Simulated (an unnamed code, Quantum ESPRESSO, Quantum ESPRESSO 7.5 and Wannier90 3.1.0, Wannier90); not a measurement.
## Ballistic channels from Wannier functions: straight Ge chain, spacing 2.54 Å

Wanted: localised orbitals and the quantum conductance of this wire: straight Ge chain, spacing 2.54 Å.

Main program and level: Quantum ESPRESSO 7.5 and Wannier90 3.1.0; plane-wave DFT, PBE, GBRV ultrasoft pseudopotentials (cross-check by the unnamed code with PAW datasets).

## 1. Set-up

The cell holds 1 atom: 1 Ge. Cell: a = 8.000 Å, b = 8.000 Å, c = 2.538 Å, α = 90.0°, β = 90.0°, γ = 90.0°. Vacuum lies along a and b. The structure's axis is c.

## 2. Ground state

scf.in

```
&control
  prefix = 'scf'
  outdir = './out'
  pseudo_dir = './pseudo'
  calculation = 'scf'
  tprnfor = .true.
/
&system
  ibrav = 0
  nat = 1
  ntyp = 1
  ecutwfc = 34
  ecutrho = 170
  occupations = 'smearing'
  smearing = 'mv'
  degauss = 0.005
/
&electrons
  conv_thr = 1e-07
  mixing_beta = 0.4
  electron_maxstep = 120
  mixing_mode = 'local-TF'
/
ATOMIC_SPECIES
  Ge  72.6300  ge_pbe_v1.4.uspp.F.UPF
CELL_PARAMETERS angstrom
  8.00000000000000 0.00000000000000 0.00000000000000
  0.00000000000000 8.00000000000000 0.00000000000000
  0.00000000000000 0.00000000000000 2.53800000000000
ATOMIC_POSITIONS crystal
  Ge  0.000000000000 0.000000000000 0.000000000000
K_POINTS automatic
  1 1 28 0 0 0
```

The run is started by

```console
$ OMP_NUM_THREADS=1 mpirun -n 2 pw.x -nk 2 -in scf.in > scf.out
```

Output:

```text
Program PWSCF v.7.5 starts
[citation notice left out]

     Parallel version (MPI & OpenMP), running on       2 processor cores
     Number of MPI processes:                 2
     Threads/MPI process:                     1

     MPI processes distributed on     1 nodes
[...]
Current dimensions of program PWSCF are:
     Max number of different atomic species (ntypx) = 10
     Max number of k-points (npk) =  40000
     Max angular momentum in pseudopotentials (lmaxx) =  4
     Message from routine setup:
     using ibrav=0 with symmetry is DISCOURAGED, use correct ibrav instead

     K-points division:     npool     =       2
     Subspace diagonalization in iterative solution of the eigenvalue problem:
     a serial algorithm will be used

     G-vector sticks info
     --------------------
     sticks:   dense  smooth     PW     G-vecs:    dense   smooth      PW
     Sum        3093    2469    761                40935    29381    5025

     Using Slab Decomposition

     bravais-lattice index     =            0
     lattice parameter (alat)  =      15.1178  a.u.
     unit-cell volume          =    1096.1455 (a.u.)^3
     number of atoms/cell      =            1
     number of atomic types    =            1
     number of electrons       =        14.00
     number of Kohn-Sham states=           11
     kinetic-energy cutoff     =      34.0000  Ry
     charge density cutoff     =     170.0000  Ry
     scf convergence threshold =      1.0E-07
     mixing beta               =       0.4000
     number of iterations used =            8  local-TF  mixing
     Exchange-correlation=  SLA  PW   PBX  PBC
                           (   1   4   3   4   0   0   0)

     celldm(1)=  15.117809  celldm(2)=   0.000000  celldm(3)=   0.000000
     celldm(4)=   0.000000  celldm(5)=   0.000000  celldm(6)=   0.000000

     crystal axes: (cart. coord. in units of alat)
               a(1) = (   1.000000   0.000000   0.000000 )
               a(2) = (   0.000000   1.000000   0.000000 )
               a(3) = (   0.000000   0.000000   0.317250 )

     reciprocal axes: (cart. coord. in units 2 pi/alat)
               b(1) = (  1.000000  0.000000  0.000000 )
               b(2) = (  0.000000  1.000000  0.000000 )
               b(3) = (  0.000000  0.000000  3.152088 )

     PseudoPot. # 1 for Ge read from file:
     ./pseudo/ge_pbe_v1.4.uspp.F.UPF
     Pseudo is Ultrasoft + core correction, Zval = 14.0
     Generated by new atomic code, or converted to UPF format
     Using radial grid of  873 points,  6 beta functions with:
                l(1) =   0
                l(2) =   0
                l(3) =   1
                l(4) =   1
                l(5) =   2
                l(6) =   2
     Q(r) pseudized with  8 coefficients,  rinner =    1.400   1.400   1.400
                                                       1.400   1.400

     atomic species   valence    mass     pseudopotential
     Ge               14.00    72.63000     Ge( 1.00)

     16 Sym. Ops., with inversion, found

   Cartesian axes

     site n.     atom                  positions (alat units)
         1        Ge     tau(   1) = (   0.0000000   0.0000000   0.0000000  )

     number of k points=    15  Marzari-Vanderbilt smearing, width (Ry)=  0.0050
                       cart. coord. in units 2pi/alat
        k(    1) = (   0.0000000   0.0000000   0.0000000), wk =   0.0714286
        k(    2) = (   0.0000000   0.0000000   0.1125746), wk =   0.1428571
        k(    3) = (   0.0000000   0.0000000   0.2251492), wk =   0.1428571
        k(    4) = (   0.0000000   0.0000000   0.3377237), wk =   0.1428571
        k(    5) = (   0.0000000   0.0000000   0.4502983), wk =   0.1428571
        k(    6) = (   0.0000000   0.0000000   0.5628729), wk =   0.1428571
        k(    7) = (   0.0000000   0.0000000   0.6754475), wk =   0.1428571
        k(    8) = (   0.0000000   0.0000000   0.7880221), wk =   0.1428571
        k(    9) = (   0.0000000   0.0000000   0.9005966), wk =   0.1428571
        k(   10) = (   0.0000000   0.0000000   1.0131712), wk =   0.1428571
[...]
k(   15) = (   0.0000000   0.0000000  -1.5760441), wk =   0.0714286

     Dense  grid:    40935 G-vectors     FFT dimensions: (  64,  64,  20)

     Smooth grid:    29381 G-vectors     FFT dimensions: (  60,  60,  18)

     Estimated max dynamical RAM per process >      88.87 MB

     Estimated total dynamical RAM >     167.75 MB

     Check: negative core charge=   -0.000002

     Initial potential from superposition of free atoms

     starting charge      13.9991, renormalised to      14.0000

     negative rho (up, down):  2.083E-06 0.000E+00
     Starting wfcs are    9 randomized atomic wfcs +    2 random wfcs

     total cpu time spent up to now is        0.4 secs

     per-process dynamical memory:    28.9 Mb

     Self-consistent Calculation

     iteration #  1     ecut=    34.00 Ry     beta= 0.40
     Davidson diagonalization with overlap
     ethr =  1.00E-02,  avg # of iterations =  6.6

     Threshold (ethr) on eigenvalues was too large:
     Diagonalizing with lowered threshold

     Davidson diagonalization with overlap
     ethr =  5.48E-05,  avg # of iterations =  6.5

     total cpu time spent up to now is        1.5 secs

     total energy              =    -213.53201477 Ry
     estimated scf accuracy    <       0.00821269 Ry

     iteration #  2     ecut=    34.00 Ry     beta= 0.40
[...]
total energy              =    -213.52996072 Ry
     estimated scf accuracy    <       0.00467220 Ry

     iteration #  3     ecut=    34.00 Ry     beta= 0.40
[...]
total energy              =    -213.53023996 Ry
     estimated scf accuracy    <       0.00037056 Ry

     iteration #  4     ecut=    34.00 Ry     beta= 0.40
[...]
negative rho (up, down):  1.418E-08 0.000E+00

[...]
total energy              =    -213.53027086 Ry
     estimated scf accuracy    <       0.00006096 Ry

     iteration #  5     ecut=    34.00 Ry     beta= 0.40
[...]
negative rho (up, down):  5.686E-06 0.000E+00

[...]
total energy              =    -213.53029585 Ry
     estimated scf accuracy    <       0.00001757 Ry

     iteration #  6     ecut=    34.00 Ry     beta= 0.40
[...]
negative rho (up, down):  1.173E-05 0.000E+00

[...]
total energy              =    -213.53030180 Ry
     estimated scf accuracy    <       0.00000040 Ry

     iteration #  7     ecut=    34.00 Ry     beta= 0.40
[...]
negative rho (up, down):  2.142E-05 0.000E+00

[...]
total energy              =    -213.53030200 Ry
     estimated scf accuracy    <       0.00000025 Ry

     iteration #  8     ecut=    34.00 Ry     beta= 0.40
[...]
negative rho (up, down):  2.118E-05 0.000E+00

[...]
End of self-consistent calculation

          k = 0.0000 0.0000 0.0000 (  3717 PWs)   bands (ev):

   -27.6071 -27.4288 -27.4288 -27.3433 -27.3433 -12.2924  -3.7725  -3.7725
     0.5190   1.9951   3.4367

          k = 0.0000 0.0000 0.1126 (  3705 PWs)   bands (ev):

   -27.6027 -27.4286 -27.4285 -27.3448 -27.3448 -12.2636  -3.7426  -3.7426
     0.5483   2.0247   3.1706

          k = 0.0000 0.0000 0.2251 (  3697 PWs)   bands (ev):

   -27.5898 -27.4279 -27.4279 -27.3496 -27.3496 -12.1773  -3.6529  -3.6529
     0.6362   2.1135   3.2587

          k = 0.0000 0.0000 0.3377 (  3685 PWs)   bands (ev):

   -27.5690 -27.4268 -27.4267 -27.3574 -27.3574 -12.0332  -3.5040  -3.5040
     0.7824   2.2616   3.4057

          k = 0.0000 0.0000 0.4503 (  3673 PWs)   bands (ev):

   -27.5413 -27.4256 -27.4255 -27.3676 -27.3676 -11.8309  -3.2969  -3.2969
     0.9863   2.4689   3.6115

          k = 0.0000 0.0000 0.5629 (  3669 PWs)   bands (ev):

   -27.5079 -27.4242 -27.4241 -27.3801 -27.3801 -11.5700  -3.0328  -3.0328
     1.2451   2.7354   3.4962

[...]
the Fermi energy is    -3.0004 ev

!    total energy              =    -213.53030205 Ry
     estimated scf accuracy    <          5.9E-09 Ry
     smearing contrib. (-TS)   =      -0.00012492 Ry
     internal energy E=F+TS    =    -213.53017713 Ry

     The total energy is F=E-TS. E is the sum of the following terms:
     one-electron contribution =    -279.91107845 Ry
     hartree contribution      =     147.21258816 Ry
     xc contribution           =     -58.07737710 Ry
     ewald contribution        =     -22.75430974 Ry

     convergence has been achieved in   8 iterations

     negative rho (up, down):  2.118E-05 0.000E+00

     Forces acting on atoms (cartesian axes, Ry/au):

     atom    1 type  1   force =     0.00000000    0.00000000    0.00000000

     Total force =     0.000000     Total SCF correction =     0.000000

[...]
=------------------------------------------------------------------------------=
   JOB DONE.
=------------------------------------------------------------------------------=
```

Run time: 6 s. Hardware: 2 MPI ranks of Arm Neoverse V2, shared host; peak memory 0.25 GiB.

Numbers from this step:

```
free energy  : -2905.2278 eV
Fermi energy : -3.000 eV
```

The program's own clock; routines nest. Time by routine:

```tsv
routine	wall time (s)	calls
PWSCF	5.48	1
electrons	4.98	1
c_bands	2.37	9
cegterg	2.23	72
h_psi	1.83	349
fftw	1.74	5038
vloc_psi	1.67	349
mix_rho	0.99	9
sum_band	0.96	9
newd	0.53	9
ffts	0.52	867
init_run	0.32	1
v_of_rho	0.2	9
calbec	0.11	453
```

The run needed 8 iterations to bring the estimated error under 1e-07 Ry.

## 3. Full uniform mesh without symmetry

Wannier90 needs the states on a whole uniform mesh, listed point by point, without symmetry.

nscf.in

```
&control
  prefix = 'nscf'
  outdir = './out'
  pseudo_dir = './pseudo'
  calculation = 'nscf'
/
&system
  ibrav = 0
  nat = 1
  ntyp = 1
  ecutwfc = 34
  ecutrho = 170
  occupations = 'smearing'
  smearing = 'mv'
  degauss = 0.005
  nosym = .true.
  noinv = .true.
  nbnd = 17
/
&electrons
  conv_thr = 1e-09
  mixing_beta = 0.4
  electron_maxstep = 120
  mixing_mode = 'local-TF'
  diago_full_acc = .true.
/
ATOMIC_SPECIES
  Ge  72.6300  ge_pbe_v1.4.uspp.F.UPF
CELL_PARAMETERS angstrom
  8.00000000000000 0.00000000000000 0.00000000000000
  0.00000000000000 8.00000000000000 0.00000000000000
  0.00000000000000 0.00000000000000 2.53800000000000
ATOMIC_POSITIONS crystal
  Ge  0.000000000000 0.000000000000 0.000000000000
K_POINTS crystal
14
  0.0000000000 0.0000000000 0.0000000000 0.0714285714
  0.0000000000 0.0000000000 0.0714285714 0.0714285714
  0.0000000000 0.0000000000 0.1428571429 0.0714285714
  0.0000000000 0.0000000000 0.2142857143 0.0714285714
  0.0000000000 0.0000000000 0.2857142857 0.0714285714
  0.0000000000 0.0000000000 0.3571428571 0.0714285714
  0.0000000000 0.0000000000 0.4285714286 0.0714285714
  0.0000000000 0.0000000000 0.5000000000 0.0714285714
  0.0000000000 0.0000000000 0.5714285714 0.0714285714
  0.0000000000 0.0000000000 0.6428571429 0.0714285714
  0.0000000000 0.0000000000 0.7142857143 0.0714285714
  0.0000000000 0.0000000000 0.7857142857 0.0714285714
  0.0000000000 0.0000000000 0.8571428571 0.0714285714
  0.0000000000 0.0000000000 0.9285714286 0.0714285714
```

The run is started by

```console
$ cp -r out/scf.save out/nscf.save
$ cp out/scf.xml out/nscf.xml
$ OMP_NUM_THREADS=1 mpirun -n 2 pw.x -nk 1 -in nscf.in > nscf.out
```

Output:

```text
[banner, memory and clock lines left out]
Program PWSCF v.7.5 starts
[citation notice left out]

[...]
bravais-lattice index     =            0
     lattice parameter (alat)  =      15.1178  a.u.
     unit-cell volume          =    1096.1455 (a.u.)^3
     number of atoms/cell      =            1
     number of atomic types    =            1
     number of electrons       =        14.00
     number of Kohn-Sham states=           17
     kinetic-energy cutoff     =      34.0000  Ry
     charge density cutoff     =     170.0000  Ry
     Exchange-correlation=  SLA  PW   PBX  PBC
                           (   1   4   3   4   0   0   0)

[...]
PseudoPot. # 1 for Ge read from file:
     ./pseudo/ge_pbe_v1.4.uspp.F.UPF
     Pseudo is Ultrasoft + core correction, Zval = 14.0
     Generated by new atomic code, or converted to UPF format
     Using radial grid of  873 points,  6 beta functions with:
                l(1) =   0
                l(2) =   0
                l(3) =   1
                l(4) =   1
                l(5) =   2
                l(6) =   2
     Q(r) pseudized with  8 coefficients,  rinner =    1.400   1.400   1.400
                                                       1.400   1.400

     atomic species   valence    mass     pseudopotential
     Ge               14.00    72.63000     Ge( 1.00)

     No symmetry found

[...]
number of k points=    14  Marzari-Vanderbilt smearing, width (Ry)=  0.0050
[...]
Dense  grid:    40935 G-vectors     FFT dimensions: (  64,  64,  20)

     Smooth grid:    29381 G-vectors     FFT dimensions: (  60,  60,  18)

     Check: negative core charge=   -0.000002

     The potential is recalculated from file :
     ./out/nscf.save/charge-density

     negative rho (up, down):  2.118E-05 0.000E+00
     Starting wfcs are    9 randomized atomic wfcs +    8 random wfcs

     Band Structure Calculation
     Davidson diagonalization with overlap

     ethr =  7.14E-12,  avg # of iterations = 40.9

     End of band structure calculation

          k = 0.0000 0.0000 0.0000 (  3717 PWs)   bands (ev):

   -27.6078 -27.4295 -27.4295 -27.3439 -27.3439 -12.2927  -3.7727  -3.7727
     0.5198   1.9967   3.1411   3.4370   3.4370   3.9372   6.0494   6.0494
     6.7064

          k = 0.0000 0.0000 0.2251 (  3697 PWs)   bands (ev):

   -27.5904 -27.4286 -27.4286 -27.3502 -27.3502 -12.1777  -3.6531  -3.6531
     0.6370   2.1151   3.2587   3.5552   3.5552   4.0494   6.1659   6.1659
     6.8224

[...]
the Fermi energy is    -2.7305 ev
     (compare with:    -3.0004 eV, computed in scf)

[...]
```

Elapsed: 4.5 s, on 2 MPI ranks; peak memory 0.1 GiB; 8.9 s of CPU time.

This step gave:

```
Fermi energy : -2.731 eV
```

(Part 1 of 5 ends here.)

[Logs are printed without paths, hosts, clocks, repeated set-up lines and the standing remarks that a program may print on its own settings, such as how far it seeks lower states.]

[Hosts, paths, dates, database ids (printed as entryN), source tags and the programs' standing remarks are cut or masked in the printed files.]

[Maps of the electrostatic potential energy from the unnamed code leave out the sawtooth potential of an applied field or a dipole correction, so their vacuum need not be flat; planar profiles and work functions include it.]
